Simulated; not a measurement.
## TeWS monolayer, Janus: optical mode 4 A1 against strain, fitted and tested on a withheld row

System: TeWS monolayer, Janus, 1 W, 1 S and 1 Te in the cell. From the study “TeWS monolayer, Janus: modes against biaxial strain in the plane of the sheet”.

Method: DFT PBEsol, scalar-relativistic, plane waves, PAW; PAW set soft_1. Settings shared by all rows: cutoff 420 eV, 9×9×1 k-mesh. These are harmonic frequencies at zero temperature: anharmonic shifts, linewidths and thermal expansion are left out. Spin-orbit coupling is left out, which can matter for the heavy elements here. The starting cell was built on a prototype and not taken from a measurement. The PAW files were made for PBE; the program adapts parts of them to the functional of the run, but their partial waves stay those of PBE, an approximation that was not tested in this session. Only the zone centre was solved, so an instability at another wavevector cannot show here. In a sheet the LO-TO splitting vanishes at the zone centre, so no such term is missing here.

Optical modes are counted from below at rest and tracked from member to member by their patterns, and modes that stay within 0.3 cm⁻¹ of each other stand once; labels, where given, are those at rest; the cell is clamped and the atoms are relaxed.

Computed values, one withheld:

| strain (%) | optical mode 4 A1 (cm⁻¹) |
| --- | --- |
| -3 | ? |
| -2 | 405.38 |
| -1 | 400.78 |
| 0 | 396.08 |
| 1 | 391.29 |
| 2 | 386.42 |
| 3 | 381.46 |
| 4 | 376.43 |
| 5 | 371.33 |

Q: What optical mode 4 A1 should the row at strain = -3 % hold? Fit a suitable law to the other rows.

**Law.** A mode that keeps its pattern shifts smoothly with strain, linearly at first; a cubic holds the slope and its change. In symbols, ω = c0 + c1 x + c2 x² + c3 x³, x in %, with optical mode 4 A1 in cm⁻¹.

**Fit.** Least squares on 8 rows gives c0 = 396.081, c1 = -4.7444, c2 = -0.045584 and c3 = 8.8384e-4.

| strain (%) | computed | fit | computed − fit |
| --- | --- | --- | --- |
| -2 | 405.38 | 405.380 | 0.000 |
| -1 | 400.78 | 400.779 | 0.001 |
| 0 | 396.08 | 396.081 | -0.001 |
| 1 | 391.29 | 391.292 | -0.002 |
| 2 | 386.42 | 386.417 | 0.003 |
| 3 | 381.46 | 381.461 | -0.001 |
| 4 | 376.43 | 376.431 | -0.001 |
| 5 | 371.33 | 371.330 | 0.000 |

At zero strain the mode shifts by -4.74 cm⁻¹, or -1.2 %, for each percent of strain.

**Prediction.** At strain = -3 % the law predicts 409.880 cm⁻¹. The computed value is 409.89 cm⁻¹, 0.010 above the prediction (under 0.1 % of it). The row lies beyond the fitted rows, so this is an extrapolation. The miss is 6.7 times the rms residual of the fit, 0.001.

Wall times in the study that this comes from, which may hold more runs than are used here (PBEsol, TeWS, 3 atoms, k-mesh 9×9×1, cutoff 420 eV), all on 4 threads of Arm Neoverse V2, shared host:

| run | runs | wall time |
| --- | --- | --- |
| cell relaxation | 3 | 8.8 to 15 s each |
| DFPT phonons | 9 | 30 to 36 s each |
| relaxation of atoms | 8 | 11 to 12 s each |

[Hosts, paths, dates, database ids (printed as entryN), source tags and the programs' standing remarks are cut or masked in the printed files.]
